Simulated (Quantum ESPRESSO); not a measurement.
# K2Pt (Fm-3m): modes at Γ and the response to a field, part 3 of 4

Aim: the zone-centre modes of K2Pt (Fm-3m).

Quantum ESPRESSO 7.5; DFT LDA, scalar-relativistic, plane waves, JTH PAW pseudopotentials.

So far. Step 6 (Modes with the sum rule): The rule moves no optical mode by more than 0.1 cm⁻¹. Step 7 (Modes along a direction of q (1 0 0)): The field moves one mode, from 102 to 128 cm⁻¹; the others stay.

## Step 9: Zone-centre response, volume × 0.94

It starts from a fresh copy of the ground state of step 8.

Contents of ph.in:

```
phonons
&inputph
   prefix = 'x'
   outdir = './tmp'
   fildyn = 's.dyn'
   tr2_ph = 1.0d-18
   epsil = .true.
/
0.000000000000 0.000000000000 0.000000000000
```

Command:

```console
$ OMP_NUM_THREADS=1 mpirun -n 4 ph.x -nk 4 -in ph.in > ph.out
```

The program printed:

```text
[banners, grids, parts of the stress and lines that vanish by symmetry left out]
[banner, memory and clock lines left out]
Program PHONON v.7.5

     ./tmp/x.save/

     file K.upf: wavefunction(s)  3S 4S 3P 4P 0D renormalized
     file Pt.upf: wavefunction(s)  6S 0S 6P 0P 5D 0D renormalized

     IMPORTANT: XC functional enforced from input :
     Exchange-correlation= PW
                           (   1   4   0   0   0   0   0)
     Any further DFT definition will be discarded
     Please, verify this is what you really want

     G-vector sticks info

     Reading collected, re-writing distributed wavefunctions in ./tmp/

     Number and degeneracy of irreps per q-point
       N         xq(1)         xq(2)         xq(3)   N irreps
       1   0.000000000   0.000000000   0.000000000       3
        3   3   3

     Calculation of q =    0.0000000   0.0000000   0.0000000

     phonons

     bravais-lattice index     =            2
     lattice parameter (alat)  =      13.4873  a.u.
     unit-cell volume          =     613.3600 (a.u.)^3
     number of atoms/cell      =            3
     number of atomic types    =            2
     kinetic-energy cut-off    =      50.0000  Ry
     charge density cut-off    =     400.0000  Ry
     convergence threshold     =      1.0E-18
     beta                      =       0.7000
     number of iterations used =            4
     Exchange-correlation= PW
                           (   1   4   0   0   0   0   0)

     celldm(1)=   13.48730  celldm(2)=    0.00000  celldm(3)=    0.00000
     celldm(4)=    0.00000  celldm(5)=    0.00000  celldm(6)=    0.00000

     crystal axes: (cart. coord. in units of alat)
               a(1) = ( -0.5000  0.0000  0.5000 )
               a(2) = (  0.0000  0.5000  0.5000 )
               a(3) = ( -0.5000  0.5000  0.0000 )

     reciprocal axes: (cart. coord. in units 2 pi/alat)
               b(1) = ( -1.0000 -1.0000  1.0000 )
               b(2) = (  1.0000  1.0000  1.0000 )
               b(3) = ( -1.0000  1.0000 -1.0000 )

     Atoms inside the unit cell:

     Cartesian axes

     site n.  atom      mass           positions (alat units)
        1  K      39.0983   tau(    1) = (   -0.25000    0.25000    0.25000  )
        2  K      39.0983   tau(    2) = (   -0.75000    0.75000    0.75000  )
        3  Pt    195.0840   tau(    3) = (    0.00000    0.00000    0.00000  )

     Computing dynamical matrix for
                    q = (   0.0000000   0.0000000   0.0000000 )

     49 Sym.Ops. (with q -> -q+G )

     G cutoff = 1843.1070  (  82867 G-vectors)     FFT grid: ( 64, 64, 64)
     G cutoff =  921.5535  (  29363 G-vectors)  smooth grid: ( 45, 45, 45)
     number of k points=    16
                       cart. coord. in units 2pi/alat
        k(    1) = (   0.0000000   0.0000000   0.0000000), wk =   0.0092593
        k(    2) = (  -0.1666667   0.1666667  -0.1666667), wk =   0.0740741
        k(    3) = (  -0.3333333   0.3333333  -0.3333333), wk =   0.0740741
        [... further k-points left out ...]

     PseudoPot. # 1 for K  read from file:
     ./pseudo/K.upf
     Pseudo is Projector augmented-wave + core cor, Zval =  9.0
     Shape of augmentation charge: SINC**2
     Using radial grid of 1013 points,  5 beta functions with:
                l(1) =   0
                l(2) =   0
                l(3) =   1
                l(4) =   1
                l(5) =   2
     Q(r) pseudized with 0 coefficients

     PseudoPot. # 2 for Pt read from file:
     ./pseudo/Pt.upf
     Pseudo is Projector augmented-wave + core cor, Zval = 10.0
     Shape of augmentation charge: SINC**2
     Using radial grid of 1126 points,  6 beta functions with:
                l(1) =   0
                l(2) =   0
                l(3) =   1
                l(4) =   1
                l(5) =   2
                l(6) =   2
     Q(r) pseudized with 0 coefficients

     Mode symmetry, O_h (m-3m)  point group:

     Electric field:
     Dielectric constant
     Born effective charges as d Force / d E

     Atomic displacements:
     There are    3 irreducible representations

     Representation     1      3 modes -  To be done

     Representation     2      3 modes -  To be done

     Representation     3      3 modes -  To be done

     Alpha used in Ewald sum =   2.8000

     Electric Fields Calculation

      iter #   1   av.it.:  10.3
      thresh= 1.000E-02 alpha_mix =  0.700 |ddv_scf|^2 =  2.865E-07

      iter #   2   av.it.:  20.6
      thresh= 5.352E-05 alpha_mix =  0.700 |ddv_scf|^2 =  2.477E-07

      iter #   3   av.it.:  19.9
      thresh= 4.977E-05 alpha_mix =  0.700 |ddv_scf|^2 =  2.298E-10

      iter #   4   av.it.:  20.7
      thresh= 1.516E-06 alpha_mix =  0.700 |ddv_scf|^2 =  7.527E-12

      iter #   5   av.it.:  20.1
      thresh= 2.744E-07 alpha_mix =  0.700 |ddv_scf|^2 =  1.047E-13

      iter #   6   av.it.:  20.0
      thresh= 3.236E-08 alpha_mix =  0.700 |ddv_scf|^2 =  8.046E-16

      iter #   7   av.it.:  20.9
      thresh= 2.837E-09 alpha_mix =  0.700 |ddv_scf|^2 =  1.201E-17

      iter #   8   av.it.:  21.0
      thresh= 3.465E-10 alpha_mix =  0.700 |ddv_scf|^2 =  4.584E-19

     End of electric fields calculation

          Dielectric constant in cartesian axis

          (       5.214637040      -0.000000000       0.000000000 )
          (       0.000000000       5.214637040      -0.000000000 )
          (       0.000000000      -0.000000000       5.214637040 )

          Effective charges (d Force / dE) in cartesian axis without acoustic sum rule applied (asr)

           atom    1  K     Mean Z*:        0.87515
      Ex  (        0.87515       -0.00000        0.00000 )
      Ey  (       -0.00000        0.87515        0.00000 )
      Ez  (       -0.00000       -0.00000        0.87515 )
           atom    2  K     Mean Z*:        0.87515
      Ex  (        0.87515       -0.00000       -0.00000 )
      Ey  (       -0.00000        0.87515        0.00000 )
      Ez  (       -0.00000        0.00000        0.87515 )
           atom    3  Pt    Mean Z*:       -1.75087
      Ex  (       -1.75087        0.00000        0.00000 )
      Ey  (        0.00000       -1.75087       -0.00000 )
      Ez  (        0.00000       -0.00000       -1.75087 )

          Effective charges Sum: Mean:       -0.00057
             -0.00057        0.00000       -0.00000
              0.00000       -0.00057        0.00000
             -0.00000        0.00000       -0.00057

          Effective charges (d Force / dE) in cartesian axis with asr applied:
           atom    1  K     Mean Z*:        0.87534
      E*x (        0.87534       -0.00000        0.00000 )
      E*y (       -0.00000        0.87534       -0.00000 )
      E*z (       -0.00000       -0.00000        0.87534 )
           atom    2  K     Mean Z*:        0.87534
      E*x (        0.87534       -0.00000       -0.00000 )
      E*y (       -0.00000        0.87534        0.00000 )
      E*z (       -0.00000        0.00000        0.87534 )
           atom    3  Pt    Mean Z*:       -1.75068
      E*x (       -1.75068        0.00000        0.00000 )
      E*y (        0.00000       -1.75068       -0.00000 )
      E*z (        0.00000       -0.00000       -1.75068 )

     Representation #   1 modes #   1   2   3

     Self-consistent Calculation

      iter #   1   av.it.:   9.8
      thresh= 1.000E-02 alpha_mix =  0.700 |ddv_scf|^2 =  2.186E-07

      iter #   2   av.it.:  21.2
      thresh= 4.676E-05 alpha_mix =  0.700 |ddv_scf|^2 =  4.153E-08

      iter #   3   av.it.:  21.0
      thresh= 2.038E-05 alpha_mix =  0.700 |ddv_scf|^2 =  3.459E-11

      iter #   4   av.it.:  21.4
      thresh= 5.882E-07 alpha_mix =  0.700 |ddv_scf|^2 =  4.454E-13

      iter #   5   av.it.:  21.1
      thresh= 6.674E-08 alpha_mix =  0.700 |ddv_scf|^2 =  9.194E-14

      iter #   6   av.it.:  21.4
      thresh= 3.032E-08 alpha_mix =  0.700 |ddv_scf|^2 =  1.244E-17

[...]
End of self-consistent calculation

     Convergence has been achieved

     Representation #   2 modes #   4   5   6

     Self-consistent Calculation

[...]
End of self-consistent calculation

     Convergence has been achieved

     Representation #   3 modes #   7   8   9

     Self-consistent Calculation

[...]
iter #   2   av.it.:  21.7
      thresh= 3.639E-05 alpha_mix =  0.700 |ddv_scf|^2 =  4.597E-08

      iter #   3   av.it.:  21.5
      thresh= 2.144E-05 alpha_mix =  0.700 |ddv_scf|^2 =  2.561E-09

      iter #   4   av.it.:  20.8
      thresh= 5.060E-06 alpha_mix =  0.700 |ddv_scf|^2 =  1.002E-11

      iter #   5   av.it.:  21.8
      thresh= 3.165E-07 alpha_mix =  0.700 |ddv_scf|^2 =  1.851E-13

      iter #   6   av.it.:  20.9
      thresh= 4.302E-08 alpha_mix =  0.700 |ddv_scf|^2 =  1.238E-14

      iter #   7   av.it.:  21.6
      thresh= 1.113E-08 alpha_mix =  0.700 |ddv_scf|^2 =  4.805E-18

      iter #   8   av.it.:  22.0
      thresh= 2.192E-10 alpha_mix =  0.700 |ddv_scf|^2 =  9.810E-20

     End of self-consistent calculation

     Convergence has been achieved

     Number of q in the star =    1
     List of q in the star:
          1   0.000000000   0.000000000   0.000000000

          Dielectric constant in cartesian axis

          (       5.214637040      -0.000000000       0.000000000 )
          (       0.000000000       5.214637040      -0.000000000 )
          (       0.000000000      -0.000000000       5.214637040 )

          Effective charges (d Force / dE) in cartesian axis without acoustic sum rule applied (asr)

           atom    1  K     Mean Z*:        0.87515
      Ex  (        0.87515       -0.00000        0.00000 )
      Ey  (       -0.00000        0.87515        0.00000 )
      Ez  (       -0.00000       -0.00000        0.87515 )
           atom    2  K     Mean Z*:        0.87515
      Ex  (        0.87515       -0.00000       -0.00000 )
      Ey  (       -0.00000        0.87515        0.00000 )
      Ez  (       -0.00000        0.00000        0.87515 )
           atom    3  Pt    Mean Z*:       -1.75087
      Ex  (       -1.75087        0.00000        0.00000 )
      Ey  (        0.00000       -1.75087       -0.00000 )
      Ez  (        0.00000       -0.00000       -1.75087 )

          Effective charges Sum: Mean:       -0.00057
             -0.00057        0.00000       -0.00000
              0.00000       -0.00057        0.00000
             -0.00000        0.00000       -0.00057

          Effective charges (d Force / dE) in cartesian axis with asr applied:
           atom    1  K     Mean Z*:        0.87534
      E*x (        0.87534       -0.00000        0.00000 )
      E*y (       -0.00000        0.87534       -0.00000 )
      E*z (       -0.00000       -0.00000        0.87534 )
           atom    2  K     Mean Z*:        0.87534
      E*x (        0.87534       -0.00000       -0.00000 )
      E*y (       -0.00000        0.87534        0.00000 )
      E*z (       -0.00000        0.00000        0.87534 )
           atom    3  Pt    Mean Z*:       -1.75068
      E*x (       -1.75068        0.00000        0.00000 )
      E*y (        0.00000       -1.75068       -0.00000 )
      E*z (        0.00000       -0.00000       -1.75068 )

     Diagonalizing the dynamical matrix

     q = (    0.000000000   0.000000000   0.000000000 )

 **************************************************************************
     freq (    1) =      -0.048716 [THz] =      -1.624990 [cm-1]
     freq (    2) =      -0.048716 [THz] =      -1.624990 [cm-1]
     freq (    3) =      -0.048716 [THz] =      -1.624990 [cm-1]
     freq (    4) =       3.408824 [THz] =     113.706129 [cm-1]
     freq (    5) =       3.408824 [THz] =     113.706129 [cm-1]
     freq (    6) =       3.408824 [THz] =     113.706129 [cm-1]
     freq (    7) =       4.102589 [THz] =     136.847654 [cm-1]
     freq (    8) =       4.102589 [THz] =     136.847654 [cm-1]
     freq (    9) =       4.102589 [THz] =     136.847654 [cm-1]
 **************************************************************************

     Mode symmetry, O_h (m-3m)  point group:

     freq (   1-   3) =         -1.6  [cm-1]   --> T_1u G_15  G_4- I
     freq (   4-   6) =        113.7  [cm-1]   --> T_1u G_15  G_4- I
     freq (   7-   9) =        136.8  [cm-1]   --> T_2g G_25' G_5+ R
```

Elapsed: 4.8 min, on 4 MPI ranks of Arm Neoverse V2, shared host; 19 min of CPU time.

This step gave:

```
miss of the charge sum rule                                       : 5.70e-4 e
largest acoustic frequency at the zone centre before the sum rule : -1.62 cm⁻¹
highest optical zone-centre mode (no LO-TO term)                  : 136.8 cm⁻¹
lowest optical zone-centre mode                                   : 113.7 cm⁻¹
mean high-frequency dielectric constant                           : 5.215
largest Born charge in size (third of the trace)                  : 1.751 e
```

Born charge (rows field, columns displacement), before the sum rule (e), principal values of the symmetric part by kind of site:

```tsv
atom	atoms with these values	low	middle	high	mean
K1	2	0.88	0.88	0.88	0.88
Pt3	1	-1.75	-1.75	-1.75	-1.75
```

In full for Pt3:

```
-1.75  0.00  0.00
 0.00 -1.75  0.00
 0.00  0.00 -1.75
```

High-frequency dielectric tensor:

```
5.21 0.00 0.00
0.00 5.21 0.00
0.00 0.00 5.21
```

The highest optical mode without the LO-TO term lies at 136.8 cm⁻¹, and the lowest at 113.7 cm⁻¹.

## Step 10: Ground state, volume × 0.97

Contents of scf.in:

```
&control
   calculation = 'scf'
   prefix = 'x'
   outdir = './tmp'
   pseudo_dir = './pseudo'
   tprnfor = .true.
   tstress = .true.
/
&system
   ibrav = 2
   celldm(1) = 13.62928602
   nat = 3
   ntyp = 2
   ecutwfc = 50.0
   ecutrho = 400.0
   occupations = 'fixed'
   nbnd = 16
/
&electrons
   conv_thr = 1.0d-12
   mixing_beta = 0.7
   electron_maxstep = 100
/
ATOMIC_SPECIES
 K      39.0983  K.upf
 Pt    195.0840  Pt.upf
ATOMIC_POSITIONS crystal
 K      0.250000000   0.250000000   0.250000000
 K      0.750000000   0.750000000   0.750000000
 Pt     0.000000000   0.000000000   0.000000000
K_POINTS automatic
 6 6 6 0 0 0
```

Command:

```console
$ OMP_NUM_THREADS=1 mpirun -n 4 pw.x -nk 4 -in scf.in > scf.out
```

The program printed:

```text
[banners, grids, parts of the stress and lines that vanish by symmetry left out]
[banner, memory and clock lines left out]
Program PWSCF v.7.5

[...]
kinetic-energy cutoff     =      50.0000  Ry
     charge density cutoff     =     400.0000  Ry
     scf convergence threshold =      1.0E-12
[...]
Exchange-correlation= SLA PW NOGX NOGC
                           (   1   4   0   0   0   0   0)
[...]
48 Sym. Ops., with inversion, found
[...]
number of k points=    16
[...]
End of self-consistent calculation
[...]
highest occupied, lowest unoccupied level (ev):     4.4659    6.0383
!    total energy              =    -946.60559859 Ry
[...]
convergence has been achieved in  28 iterations
[...]
atom    1 type  1   force =     0.00000000    0.00000000    0.00000000
     atom    2 type  1   force =     0.00000000    0.00000000    0.00000000
     atom    3 type  2   force =     0.00000000    0.00000000    0.00000000
     Total force =     0.000000     Total SCF correction =     0.000000
[...]
total   stress  (Ry/bohr**3)                   (kbar)     P=        6.69
[...]
XML data file, charge density, pseudopotentials, collected wavefunctions
```

Elapsed: 20 s, on 4 MPI ranks.

This step gave:

```yaml
volume_per_atom: 31.26 Å³
pressure: 0.669 GPa
gap_on_the_k_mesh: 1.572 eV
```

## Step 11: Linear response at Γ, volume × 0.97

It starts from a fresh copy of the ground state of step 10.

ph.in is that of step 9.

Command:

```console
$ OMP_NUM_THREADS=1 mpirun -n 4 ph.x -nk 4 -in ph.in > ph.out
```

The program printed:

```text
[banners, grids, parts of the stress and lines that vanish by symmetry left out]
[banner, memory and clock lines left out]
Program PHONON v.7.5

[...]
Exchange-correlation= PW
                           (   1   4   0   0   0   0   0)
[...]
kinetic-energy cut-off    =      50.0000  Ry
     charge density cut-off    =     400.0000  Ry
     convergence threshold     =      1.0E-18
[...]
Exchange-correlation= PW
                           (   1   4   0   0   0   0   0)
[...]
q = (   0.0000000   0.0000000   0.0000000 )
     49 Sym.Ops. (with q -> -q+G )
     G cutoff = 1882.1163  (  85515 G-vectors)     FFT grid: ( 64, 64, 64)
     G cutoff =  941.0582  (  30395 G-vectors)  smooth grid: ( 45, 45, 45)
     number of k points=    16
[...]
Mode symmetry, O_h (m-3m)  point group:
[...]
Dielectric constant
[...]
End of electric fields calculation
          Dielectric constant in cartesian axis
[...]
Effective charges Sum: Mean:       -0.00054
[...]
Effective charges (d Force / dE) in cartesian axis with asr applied:
           atom    1  K     Mean Z*:        0.89332
[...]
atom    2  K     Mean Z*:        0.89332
[...]
atom    3  Pt    Mean Z*:       -1.78663
[...]
q = (    0.000000000   0.000000000   0.000000000 )
[...]
freq (    1) =      -0.053977 [THz] =      -1.800464 [cm-1]
     freq (    2) =      -0.053977 [THz] =      -1.800464 [cm-1]
     freq (    3) =      -0.053977 [THz] =      -1.800464 [cm-1]
     freq (    4) =       3.237548 [THz] =     107.992979 [cm-1]
     freq (    5) =       3.237548 [THz] =     107.992979 [cm-1]
     freq (    6) =       3.237548 [THz] =     107.992979 [cm-1]
     freq (    7) =       3.944105 [THz] =     131.561186 [cm-1]
     freq (    8) =       3.944105 [THz] =     131.561186 [cm-1]
     freq (    9) =       3.944105 [THz] =     131.561186 [cm-1]
[...]
Mode symmetry, O_h (m-3m)  point group:
     freq (   1-   3) =         -1.8  [cm-1]   --> T_1u G_15  G_4- I
     freq (   4-   6) =        108.0  [cm-1]   --> T_1u G_15  G_4- I
     freq (   7-   9) =        131.6  [cm-1]   --> T_2g G_25' G_5+ R
```

Run time: 4.9 min. Hardware: 4 MPI ranks.

This step gave:

```yaml
miss_of_the_charge_sum_rule: 5.30e-4 e
largest_acoustic_frequency_at_the_zone_centre_before_the_sum_rule: -1.8 cm⁻¹
highest_optical_zone_centre_mode_no_lo_to_term: 131.6 cm⁻¹
lowest_optical_zone_centre_mode: 108.0 cm⁻¹
mean_high_frequency_dielectric_constant: 5.170
largest_born_charge_in_size_third_of_the_trace: 1.787 e
```

Born charge (rows field, columns displacement), before the sum rule (e), principal values of the symmetric part by kind of site:

```tsv
atom	atoms with these values	low	middle	high	mean
K1	2	0.89	0.89	0.89	0.89
Pt3	1	-1.79	-1.79	-1.79	-1.79
```

In full for K1:

```
0.89 0.00 0.00
0.00 0.89 0.00
0.00 0.00 0.89
```

The highest optical mode without the LO-TO term lies at 131.6 cm⁻¹, -5.3 from the run before, and the lowest at 108.0 cm⁻¹.

## Step 12: Self-consistent run for the response, volume × 1.03

Changes to scf.in since step 10:

```diff
@@ -10,3 +10,3 @@
    ibrav = 2
-   celldm(1) = 13.62928602
+   celldm(1) = 13.90469933
    nat = 3
```

Command:

```console
$ OMP_NUM_THREADS=1 mpirun -n 4 pw.x -nk 4 -in scf.in > scf.out
```

The program printed:

```text
[banners, grids, parts of the stress and lines that vanish by symmetry left out]
[banner, memory and clock lines left out]
Program PWSCF v.7.5

[...]
kinetic-energy cutoff     =      50.0000  Ry
     charge density cutoff     =     400.0000  Ry
     scf convergence threshold =      1.0E-12
[...]
Exchange-correlation= SLA PW NOGX NOGC
                           (   1   4   0   0   0   0   0)
[...]
48 Sym. Ops., with inversion, found
[...]
number of k points=    16
[...]
End of self-consistent calculation
[...]
highest occupied, lowest unoccupied level (ev):     4.0516    5.5017
!    total energy              =    -946.60565717 Ry
[...]
convergence has been achieved in  24 iterations
[...]
atom    1 type  1   force =     0.00000000    0.00000000    0.00000000
     atom    2 type  1   force =     0.00000000    0.00000000   -0.00000000
     atom    3 type  2   force =     0.00000000    0.00000000    0.00000000
     Total force =     0.000000     Total SCF correction =     0.000000
[...]
total   stress  (Ry/bohr**3)                   (kbar)     P=       -5.90
[...]
XML data file, charge density, pseudopotentials, collected wavefunctions
```

The job ended after 18 s (4 MPI ranks).

Read from the output:

```yaml
volume_per_atom: 33.20 Å³
pressure: -0.5900 GPa
gap_on_the_k_mesh: 1.450 eV
```

(Continued in part 4 of 4.)

[Host names and launcher messages were left out of these logs when they were recorded.]

[Logs are printed without paths, hosts, clocks, repeated set-up lines and the standing remarks that a program may print on its own settings, such as how far it seeks lower states.]

[Hosts, paths, dates, database ids (printed as entryN), source tags and the programs' standing remarks are cut or masked in the printed files.]
